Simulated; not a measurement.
**PtS2 monolayer (2H) under uniaxial strain along a, the zigzag direction, with the width clamped**

Wanted: the shifts of the zone-centre modes of PtS2 monolayer (2H) with strain.

Calculated with an electronic-structure code; DFT PBE, scalar-relativistic, plane waves, PAW; PAW set soft_1.

Most raw output is cut from this account.

### 1. Starting point

The cell holds 3 atoms: 1 Pt and 2 S. Its edges and angles: a = 3.520 Å, b = 3.520 Å, c = 30.000 Å, α = 90.0°, β = 90.0°, γ = 120.0°. Vacuum lies along c. The height across the vacuum is the one that the program set for its solve, not the one typed.

### 2. A rough relaxation first

A rough relaxation comes first, because large forces or stress need no tight tolerances yet. The program lengthens the typed cell of 20.0 Å along the normal to 30.0 Å, as its cut-off of the electrostatics needs, and moves no atom.

Contents of input.yaml:

```yaml
crystal:
  lattice:
    - [3.52, 0.0, 0.0]
    - [-1.76, 3.04841, 0.0]
    - [0.0, 0.0, 20.0]
  atoms:
    - { symbol: Pt, position: [0.333333, 0.666667, 0.5] }
    - { symbol: S, position: [0.666667, 0.333333, 0.5775] }
    - { symbol: S, position: [0.666667, 0.333333, 0.4225] }
  periodic: [true, true, false]
kpoints:
  mp_grid: { grid: [6, 6, 1] }
hamiltonian:
  xc: pbe
  pseudopotentials: { kind: paw, paw: { folder: soft_1 } }
scf:
  occupations: { method: gaussian, width: 0.1 }
output:
  forces: true
  stress: true
  eigenvalues: true
relax:
  adjacent_minimum: "off"
  f_tol: 0.05
  max_steps: 80
  cell: { stress_2d_tol: 0.02 }
```

Command:

```
$ dft run input.yaml --threads 4 --pin off --max-ram 16384MiB --backend cpu --events-out ev --progress --plain --runs-dir out
```

It took 9.1 s on 4 threads of Arm Neoverse V1, shared host; peak memory 0.54 GiB; 33 s of CPU time.

The steps of the relaxation:

```tsv
step	energy less that of the first step (eV)	largest force component (eV/Å)	volume (Å³)
1	0.0000	1.6179	321.91
2	-0.2916	0.4677	315.83
3	-0.3109	0.0743	314.85
4	-0.3125	0.0088	312.79
5	-0.3127	0.0009	311.60
6*	-0.3123	0.0012	311.60
```

Relaxation steps marked * repeat the geometry before them on a plane-wave basis chosen anew for their cell, so energy and pressure can jump there.

Forces are held to the 12 operations that the run works with; a distortion that breaks them can't arise in this run.

```tsv
cell as run	before	after	change
a (Å)	3.520	3.463	-1.6 %
b (Å)	3.520	3.463	-1.6 %
```

The atoms that moved most (Å, along periodic axes as changes of fractional coordinates times the final cell, across vacuum about the mean position):

```tsv
atom	dx	dy	dz	length
S2	0.000	0.000	-0.141	0.141
S3	0.000	0.000	0.141	0.141
```

Final coordinates:

```xyz
3
Lattice="3.4631 0.0000 0.0000 -1.7316 2.9992 0.0000 0.0000 0.0000 30.0000" Properties=species:S:1:pos:R:3
Pt    0.0000    1.9994   10.0000
S     1.7316    0.9997   11.4091
S     1.7316    0.9997    8.5909
```

This step gave:

```
gap on the k-mesh : 0 eV
area per atom     : 3.462 Å²
```

The relaxation ends with a largest force component of 0.0012 eV/Å.

### 3. Relaxation

Harmonic phonons are second derivatives at a point where the forces vanish, and they are wanted at zero stress, so atoms and cell are relaxed first.

Contents of input.yaml:

```yaml
crystal:
  lattice:
    - [3.4631482744, 0.0, 0.0]
    - [-1.7315741372, 2.9991743827, 0.0]
    - [0.0, 0.0, 30.0]
  atoms:
    - { symbol: Pt, position: [0.3333333333, 0.6666666667, 0.3333333333] }
    - { symbol: S, position: [0.6666666667, 0.3333333333, 0.3803046162] }
    - { symbol: S, position: [0.6666666667, 0.3333333333, 0.2863620505] }
  periodic: [true, true, false]
kpoints:
  mp_grid: { grid: [15, 15, 1] }
hamiltonian:
  xc: pbe
  pseudopotentials: { kind: paw, paw: { folder: soft_1 } }
scf:
  occupations: { method: gaussian, width: 0.1 }
output:
  forces: true
  stress: true
  eigenvalues: true
  write_density: true
  write_potential: true
  elf: true
  volumetric_format: npy
relax:
  adjacent_minimum: "off"
  f_tol: 0.005
  max_steps: 80
  cell: { stress_2d_tol: 0.02 }
```

Elapsed: 28 s, on 4 threads; peak memory 0.63 GiB.

Step by step:

```tsv
step	energy less that of the first step (eV)	largest force component (eV/Å)	volume (Å³)
1	0.0000	0.0656	311.60
2	-0.0015	0.0154	313.55
3	-0.0018	0.0034	315.25
4	-0.0018	0.0007	315.38
5*	-0.0020	0.0006	315.38
```

Relaxation steps marked * repeat the geometry before them on a plane-wave basis chosen anew for their cell, so energy and pressure can jump there.

Forces are held to the 12 operations that the run works with; a distortion that breaks them can't arise in this run.

```tsv
cell as run	before	after	change
a (Å)	3.463	3.484	+0.6 %
b (Å)	3.463	3.484	+0.6 %
```

The atoms that moved most (Å, along periodic axes as changes of fractional coordinates times the final cell, across vacuum about the mean position):

```tsv
atom	dx	dy	dz	length
S2	0.000	0.000	-0.019	0.019
S3	0.000	0.000	0.019	0.019
```

Final coordinates:

```cif
data_structure
_symmetry_space_group_name_H-M 'P 1'
_symmetry_Int_Tables_number 1
_cell_length_a 3.4841
_cell_length_b 3.4841
_cell_length_c 30.0000
_cell_angle_alpha 90.000
_cell_angle_beta 90.000
_cell_angle_gamma 120.000
_cell_volume 315.38
loop_
_atom_site_label
_atom_site_type_symbol
_atom_site_fract_x
_atom_site_fract_y
_atom_site_fract_z
_atom_site_occupancy
Pt1 Pt 0.33333 0.66667 0.33333 1
S2 S 0.66667 0.33333 0.37968 1
S3 S 0.66667 0.33333 0.28699 1
```

Numbers from this step:

| Property | Result |
| --- | --- |
| area per atom | 3.504 Å² |

ELF in the ac plane at fractional y = 0.333, with atoms of S within 0.2 Å of it. It is the smooth field of the valence electrons, not physical close to the nuclei.

Ten even steps from '0' (0.00) to '9' (0.83), each cell a mean:
```
00000000000000
00000000000000
00000000000000
00000000000000
00000000000000
00000000000000
00000000000000
00000000000000
00000000000000
00000000000000
00000000000000
00000000000000
00000000000000
10001246777654
62114899655899
43333456545665
43334567544676
52014799877999
10000235566542
00000000000000
00000000000000
00000000000000
00000000000000
00000000000000
```
Columns run along a (3.5 Å), rows up along c (30.0 Å). Atoms in or near the plane, at fractional coordinates: S at (0.67, 0.38), S at (0.67, 0.29).

Valence density in the ac plane at fractional y = 0.333, with atoms of S within 0.2 Å of it. It is the smooth field of the valence electrons, not physical close to the nuclei.

Values in units of 1e-1 e/Å³, 24 rows by 14 columns, each cell a mean:
```
0.0 0.0 0.0 0.0 0.0 0.0 0.0 0.0 0.0 0.0 0.0 0.0 0.0 0.0
0.0 0.0 0.0 0.0 0.0 0.0 0.0 0.0 0.0 0.0 0.0 0.0 0.0 0.0
0.0 0.0 0.0 0.0 0.0 0.0 0.0 0.0 0.0 0.0 0.0 0.0 0.0 0.0
0.0 0.0 0.0 0.0 0.0 0.0 0.0 0.0 0.0 0.0 0.0 0.0 0.0 0.0
0.0 0.0 0.0 0.0 0.0 0.0 0.0 0.0 0.0 0.0 0.0 0.0 0.0 0.0
0.0 0.0 0.0 0.0 0.0 0.0 0.0 0.0 0.0 0.0 0.0 0.0 0.0 0.0
0.0 0.0 0.0 0.0 0.0 0.0 0.0 0.0 0.0 0.0 0.0 0.0 0.0 0.0
0.0 0.0 0.0 0.0 0.0 0.0 0.0 0.0 0.0 0.0 0.0 0.0 0.0 0.0
0.0 0.0 0.0 0.0 0.0 0.0 0.0 0.0 0.0 0.0 0.0 0.0 0.0 0.0
0.0 0.0 0.0 0.0 0.0 0.0 0.0 0.0 0.0 0.0 0.0 0.0 0.0 0.0
0.0 0.0 0.0 0.0 0.0 0.0 0.0 0.0 0.0 0.0 0.0 0.0 0.0 0.0
0.0 0.0 0.0 0.0 0.0 0.0 0.0 0.0 0.0 0.0 0.0 0.0 0.0 0.0
0.0 0.0 0.0 0.0 0.0 0.0 0.0 0.0 0.0 0.0 0.0 0.0 0.0 0.0
0.2 0.1 0.1 0.1 0.1 0.3 0.4 0.7 0.9 1.1 1.0 0.8 0.5 0.3
1.9 1.1 0.8 0.9 1.6 3.0 5.7 8.6 8.4 7.0 7.7 8.8 7.2 4.3
3.9 4.3 4.7 4.5 4.0 4.0 4.7 6.0 6.4 6.1 6.2 6.3 5.3 4.2
3.6 3.5 3.7 3.6 3.6 4.1 5.5 7.3 7.1 6.2 6.6 7.4 6.5 4.7
1.5 0.8 0.6 0.7 1.2 2.4 4.6 7.3 7.7 7.0 7.4 7.6 5.9 3.4
0.1 0.1 0.1 0.1 0.1 0.1 0.2 0.4 0.5 0.5 0.5 0.4 0.3 0.2
0.0 0.0 0.0 0.0 0.0 0.0 0.0 0.0 0.0 0.0 0.0 0.0 0.0 0.0
0.0 0.0 0.0 0.0 0.0 0.0 0.0 0.0 0.0 0.0 0.0 0.0 0.0 0.0
0.0 0.0 0.0 0.0 0.0 0.0 0.0 0.0 0.0 0.0 0.0 0.0 0.0 0.0
0.0 0.0 0.0 0.0 0.0 0.0 0.0 0.0 0.0 0.0 0.0 0.0 0.0 0.0
0.0 0.0 0.0 0.0 0.0 0.0 0.0 0.0 0.0 0.0 0.0 0.0 0.0 0.0
```
Columns run along a (3.5 Å), rows up along c (30.0 Å). Atoms in or near the plane, at fractional coordinates: S at (0.67, 0.38), S at (0.67, 0.29).

Electrostatic potential energy in the ac plane at fractional y = 0.333, with atoms of S within 0.2 Å of it. With pseudopotentials it is smooth inside the atoms' cores, unlike the true potential.

Ten even steps from '0' (-30 eV) to '9' (0 eV), each cell a mean:
```
99999999999999
99999999999999
99999999999999
99999999999999
99999999999999
99999999999999
99999999999999
99999999999999
99999999999999
99999999999999
99999999999999
99999999999999
99999999999999
99999999999999
89998751000036
77667764333457
77777753211246
89999862111247
99999999999999
99999999999999
99999999999999
99999999999999
99999999999999
99999999999999
```
Columns run along a (3.5 Å; values clipped at the 3rd and 97th percentile), rows up along c (30.0 Å). Atoms in or near the plane, at fractional coordinates: S at (0.67, 0.38), S at (0.67, 0.29).

### 4. Tight relaxation

Phonons need small forces and stress, so the relaxation is finished with tight tolerances on 15×15×1 k points.

input.yaml, the sections that differ from step 3:

```yaml
crystal:
  lattice:
    - [3.4841280649, 0.0, 0.0]
    - [-1.7420640325, 3.0173434143, 0.0]
    - [0.0, 0.0, 30.0]
  atoms:
    - { symbol: Pt, position: [0.3333333333, 0.6666666667, 0.3333333333] }
    - { symbol: S, position: [0.6666666667, 0.3333333333, 0.3796772318] }
    - { symbol: S, position: [0.6666666667, 0.3333333333, 0.2869894349] }
  periodic: [true, true, false]
scf:
  occupations: { method: methfessel_paxton, width: 0.2 }
relax:
  adjacent_minimum: "off"
  f_tol: 0.001
  max_steps: 60
  cell: { stress_2d_tol: 0.002 }
# kpoints, hamiltonian, output: as in step 3
```

The job ended after 27 s (4 threads; peak memory 0.64 GiB).

Little changed from the start: no atom moved by 0.005 Å and no cell edge by 0.1 %.

This step gave:

| Quantity | Value |
| --- | --- |
| area per atom | 3.507 Å² |

Electrostatic potential energy in the ac plane at fractional y = 0.333, with atoms of S within 0.2 Å of it. With pseudopotentials it is smooth inside the atoms' cores, unlike the true potential.

Ten even steps from '_' (-30 eV) to '@' (0 eV), each cell a mean:
```
@@@@@@@@@@@@@@@@@@@@@@@@@@@@
@@@@@@@@@@@@@@@@@@@@@@@@@@@@
@@@@@@@@@@@@@@@@@@@@@@@@@@@@
@@@@@@@@@@@@@@@@@@@@@@@@@@@@
@@@@@@@@@@@@@@@@@@@@@@@@@@@@
@@@@@@@@@@@@@@@@@@@@@@@@@@@@
@@@@@@@@@@@@@@@@@@@@@@@@@@@@
@@@@@@@@@@@@@@@@@@@@@@@@@@@@
@@@@@@@@@@@@@@@@@@@@@@@@@@@@
@@@@@@@@@@@@@@@@@@@@@@@@@@@@
@@@@@@@@@@@@@@@@@@@@@@@@@@@@
@@@@@@@@@@@@@@@@@@@@@@@@@@@@
@@@@@@@@@@@@@@@@@@@@@@@@@@@@
@@@@@@@@@@@@@@@@@@@@@@@@@@@@
%%@@@@@@%%##++..________--**
####****####**==------==++##
############++--::....::==**
%%@@@@@@@@%%**::......::==##
@@@@@@@@@@@@@@@@@@@@@@@@@@@@
@@@@@@@@@@@@@@@@@@@@@@@@@@@@
@@@@@@@@@@@@@@@@@@@@@@@@@@@@
@@@@@@@@@@@@@@@@@@@@@@@@@@@@
@@@@@@@@@@@@@@@@@@@@@@@@@@@@
@@@@@@@@@@@@@@@@@@@@@@@@@@@@
```
Columns run along a (3.5 Å; values clipped at the 3rd and 97th percentile), rows up along c (30.0 Å). Atoms in or near the plane, at fractional coordinates: S at (0.67, 0.38), S at (0.67, 0.29).

Valence density in the ac plane at fractional y = 0.333, with atoms of S within 0.2 Å of it. It is the smooth field of the valence electrons, not physical close to the nuclei.

Ten even steps from '0' (0.00 × 1e-1 e/Å³) to '9' (8.82 × 1e-1 e/Å³), each cell a mean:
```
00000000000000
00000000000000
00000000000000
00000000000000
00000000000000
00000000000000
00000000000000
00000000000000
00000000000000
00000000000000
00000000000000
00000000000000
00000000000000
00000000111000
21011369978984
44554456767764
44444468877875
10001258878863
00000000000000
00000000000000
00000000000000
00000000000000
00000000000000
00000000000000
```
Columns run along a (3.5 Å), rows up along c (30.0 Å). Atoms in or near the plane, at fractional coordinates: S at (0.67, 0.38), S at (0.67, 0.29).

ELF in the ac plane at fractional y = 0.333, with atoms of S within 0.2 Å of it. It is the smooth field of the valence electrons, not physical close to the nuclei.

Values, 24 rows by 14 columns, each cell a mean:
```
0.00 0.00 0.00 0.00 0.00 0.00 0.00 0.00 0.00 0.00 0.00 0.00 0.00 0.00
0.00 0.00 0.00 0.00 0.00 0.00 0.00 0.00 0.00 0.00 0.00 0.00 0.00 0.00
0.00 0.00 0.00 0.00 0.00 0.00 0.00 0.00 0.00 0.00 0.00 0.00 0.00 0.00
0.00 0.00 0.00 0.00 0.00 0.00 0.00 0.00 0.00 0.00 0.00 0.00 0.00 0.00
0.00 0.00 0.00 0.00 0.00 0.00 0.00 0.00 0.00 0.00 0.00 0.00 0.00 0.00
0.00 0.00 0.00 0.00 0.00 0.00 0.00 0.00 0.00 0.00 0.00 0.00 0.00 0.00
0.00 0.00 0.00 0.00 0.00 0.00 0.00 0.00 0.00 0.00 0.00 0.00 0.00 0.00
0.00 0.00 0.00 0.00 0.00 0.00 0.00 0.00 0.00 0.00 0.00 0.00 0.00 0.00
0.00 0.00 0.00 0.00 0.00 0.00 0.00 0.00 0.00 0.00 0.00 0.00 0.00 0.00
0.00 0.00 0.00 0.00 0.00 0.00 0.00 0.00 0.00 0.00 0.00 0.00 0.00 0.00
0.00 0.00 0.00 0.00 0.00 0.00 0.00 0.00 0.00 0.00 0.00 0.00 0.00 0.00
0.00 0.00 0.00 0.00 0.00 0.00 0.00 0.00 0.00 0.00 0.00 0.00 0.00 0.00
0.01 0.00 0.00 0.00 0.00 0.01 0.02 0.03 0.04 0.05 0.05 0.04 0.03 0.01
0.13 0.04 0.01 0.02 0.09 0.24 0.41 0.55 0.62 0.64 0.63 0.58 0.48 0.33
0.50 0.21 0.10 0.14 0.38 0.67 0.82 0.78 0.57 0.47 0.50 0.70 0.83 0.78
0.34 0.30 0.30 0.30 0.32 0.39 0.48 0.53 0.47 0.40 0.43 0.51 0.51 0.44
0.38 0.29 0.26 0.27 0.34 0.46 0.58 0.60 0.47 0.37 0.40 0.56 0.61 0.53
0.46 0.18 0.07 0.11 0.34 0.64 0.81 0.81 0.68 0.61 0.63 0.77 0.83 0.75
0.09 0.03 0.01 0.01 0.06 0.17 0.30 0.43 0.49 0.52 0.51 0.46 0.37 0.24
0.00 0.00 0.00 0.00 0.00 0.00 0.01 0.02 0.02 0.03 0.02 0.02 0.01 0.01
0.00 0.00 0.00 0.00 0.00 0.00 0.00 0.00 0.00 0.00 0.00 0.00 0.00 0.00
0.00 0.00 0.00 0.00 0.00 0.00 0.00 0.00 0.00 0.00 0.00 0.00 0.00 0.00
0.00 0.00 0.00 0.00 0.00 0.00 0.00 0.00 0.00 0.00 0.00 0.00 0.00 0.00
0.00 0.00 0.00 0.00 0.00 0.00 0.00 0.00 0.00 0.00 0.00 0.00 0.00 0.00
```
Columns run along a (3.5 Å), rows up along c (30.0 Å). Atoms in or near the plane, at fractional coordinates: S at (0.67, 0.38), S at (0.67, 0.29).

The largest force component left is 0.098 meV/Å, within the tolerances set.

### 5. Zone-centre response at rest

The force constants come from the linear response of the density to a displacement.

The modes at rest are the reference of the series.

input.yaml, the sections that differ from step 4:

```yaml
crystal:
  lattice:
    - [3.485238871, 0.0, 0.0]
    - [-1.7426194355, 3.0183054005, 0.0]
    - [0.0, 0.0, 30.0]
  atoms:
    - { symbol: Pt, position: [0.3333333333, 0.6666666667, 0.3333333333] }
    - { symbol: S, position: [0.6666666667, 0.3333333333, 0.3796361141] }
    - { symbol: S, position: [0.6666666667, 0.3333333333, 0.2870305526] }
  periodic: [true, true, false]
output:
  eigenvalues: true
phonons:
  method: dfpt
# kpoints, hamiltonian, scf: as in step 4
# relax: removed
```

Run time: 72 s. Hardware: 4 threads; peak memory 1.5 GiB.

This step gave:

```yaml
sum_rule_residual_before_enforcement: 1.16e-4 eV/Å²
point_group: -6m2
highest_optical_mode_at_the_zone_centre_no_lo_to_term: 306.8 cm⁻¹
lowest_optical_zone_centre_mode: -75.12 cm⁻¹
```

Patterns of degenerate modes are one choice out of their space. The modes at Γ (shares of kinetic energy by element, %) (negative means imaginary):

```tsv
mode	frequency (cm⁻¹)	symmetry	Pt %	S %
1	-75.1	E'	25	75
2	-75.1	E'	25	75
3	0.0	acoustic	75	25
4	0.0	acoustic	75	25
5	0.0	acoustic	75	25
6	89.3	A2''	25	75
7	126.5	E''	0	100
8	126.5	E''	0	100
9	306.8	A1'	0	100
```

Displacements in mode 1 (-75.1 cm⁻¹), the largest set to 1:
```
Pt1  0.00 -0.33  0.00
S2   0.00  1.00  0.00
S3   0.00  1.00  0.00
```

Displacements in mode 9 (306.8 cm⁻¹), the largest set to 1:
```
Pt1  0.00  0.00  0.00
S2   0.00  0.00 -1.00
S3   0.00  0.00  1.00
```

Before it was imposed, the acoustic sum rule was missed by 1.2e-4 eV/Å². Small misses are needed for a sound result but don't prove that mesh and cutoff are converged. The lowest optical mode is imaginary, 75.1i cm⁻¹, so the energy falls along it.

### 6. Relaxation of a member: uniaxial strain of +5 % along a, the zigzag direction, with the width clamped

The cell takes a uniaxial strain of +5 % along a, the zigzag direction, with the width clamped. The cell is held, and the atoms relax in it.

input.yaml, the sections that differ from step 5:

```yaml
crystal:
  lattice:
    - [3.6595008145, 0.0, 0.0]
    - [-1.8297504073, 3.0183054005, 0.0]
    - [0.0, 0.0, 30.0]
  atoms:
    - { symbol: Pt, position: [0.3130042908, 0.6260085817, 0.3333333333] }
    - { symbol: S, position: [0.676831188, 0.3536623759, 0.3781128796] }
    - { symbol: S, position: [0.676831188, 0.3536623759, 0.288553787] }
  periodic: [true, true, false]
output:
  forces: true
  stress: true
  eigenvalues: true
relax:
  adjacent_minimum: "off"
  f_tol: 0.001
  max_steps: 60
# kpoints, hamiltonian, scf: as in step 5
# phonons: removed
```

It took 52 s on 4 threads; peak memory 0.82 GiB.

The steps of the relaxation:

```tsv
step	energy less that of the first step (eV)	largest force component (eV/Å)
1	0.0000	0.1351
2	-0.0018	0.0333
3	-0.0020	0.0168
4	-0.0020	0.0006
5	-0.0020	0.0006
```

The run keeps the 4 symmetry operations that it works with, so distortions that break them were not tested.

The atoms that moved most (Å):

```tsv
atom	dx	dy	dz	length
S3	0.000	0.004	0.013	0.013
S2	0.000	0.004	-0.013	0.013
Pt1	0.000	-0.007	0.000	0.007
```

Final coordinates:

```
Pt S
1.0
     3.65950    0.00000    0.00000
    -1.82975    3.01831    0.00000
     0.00000    0.00000   30.00000
Pt S
1 2
Cartesian
  0.0000 1.8822 10.0000
  1.8298 1.0711 11.3306
  1.8298 1.0711 8.6694
```

Numbers from this step:

| Quantity | Value |
| --- | --- |
| area per atom | 3.682 Å² |

The largest force component left is 0.61 meV/Å.

### 7. Zone-centre modes of the member: uniaxial strain of +5 % along a, the zigzag direction, with the width clamped

The zone-centre modes follow for uniaxial strain of +5 % along a, the zigzag direction, with the width clamped.

input.yaml, the sections that differ from step 6:

```yaml
crystal:
  lattice:
    - [3.6595008145, 0.0, 0.0]
    - [-1.8297504073, 3.0183054005, 0.0]
    - [0.0, 0.0, 30.0]
  atoms:
    - { symbol: Pt, position: [0.3118015115, 0.6236030229, 0.3333333333] }
    - { symbol: S, position: [0.6774325776, 0.3548651553, 0.3776872486] }
    - { symbol: S, position: [0.6774325776, 0.3548651553, 0.2889794181] }
  periodic: [true, true, false]
output:
  eigenvalues: true
phonons:
  method: dfpt
# kpoints, hamiltonian, scf: as in step 6
# relax: removed
```

Wall time 1.9 min (4 threads); peak memory 1.7 GiB; 7.2 min of CPU time.

Numbers from this step:

- sum-rule residual before enforcement: 7.83e-5 eV/Å²
- point group: mm2
- highest optical mode at the zone centre (no LO-TO term): 294.2 cm⁻¹
- lowest optical zone-centre mode: -128.0 cm⁻¹

Patterns of degenerate modes are one choice out of their space. Modes at Γ, with each element's share of the kinetic energy (negative means imaginary):

```tsv
mode	frequency (cm⁻¹)	symmetry	Pt %	S %
1	-128.0	B1	11	89
2	0.0	acoustic	75	25
3	0.0	acoustic	75	25
4	0.0	acoustic	75	25
5	134.9	A1	24	76
6	151.2	B2	25	75
7	162.4	A2	0	100
8	184.2	B1	14	86
9	294.2	A1	0	100
```

Displacements in mode 1 (-128.0 cm⁻¹), the largest set to 1:
```
Pt1  0.00  0.00 -0.26
S2   0.00  1.00  0.78
S3   0.00 -1.00  0.78
```

Displacements in mode 9 (294.2 cm⁻¹), the largest set to 1:
```
Pt1  0.00  0.03  0.00
S2   0.00 -0.11  1.00
S3   0.00 -0.11 -1.00
```

The lowest optical mode is imaginary, 128.0i cm⁻¹, so the energy falls along it, and the highest lies at 294.2 cm⁻¹.

For the highest optical mode at the zone centre (no LO-TO term), step 5 gave 307 cm⁻¹; this run, with strain 5 %, gives 294 cm⁻¹ (-4 %).

[end of part 1 of 2]

[Logs are printed without paths, hosts, clocks, repeated set-up lines and the standing remarks that a program may print on its own settings, such as how far it seeks lower states.]

[Hosts, paths, dates, database ids (printed as entryN), source tags and the programs' standing remarks are cut or masked in the printed files.]
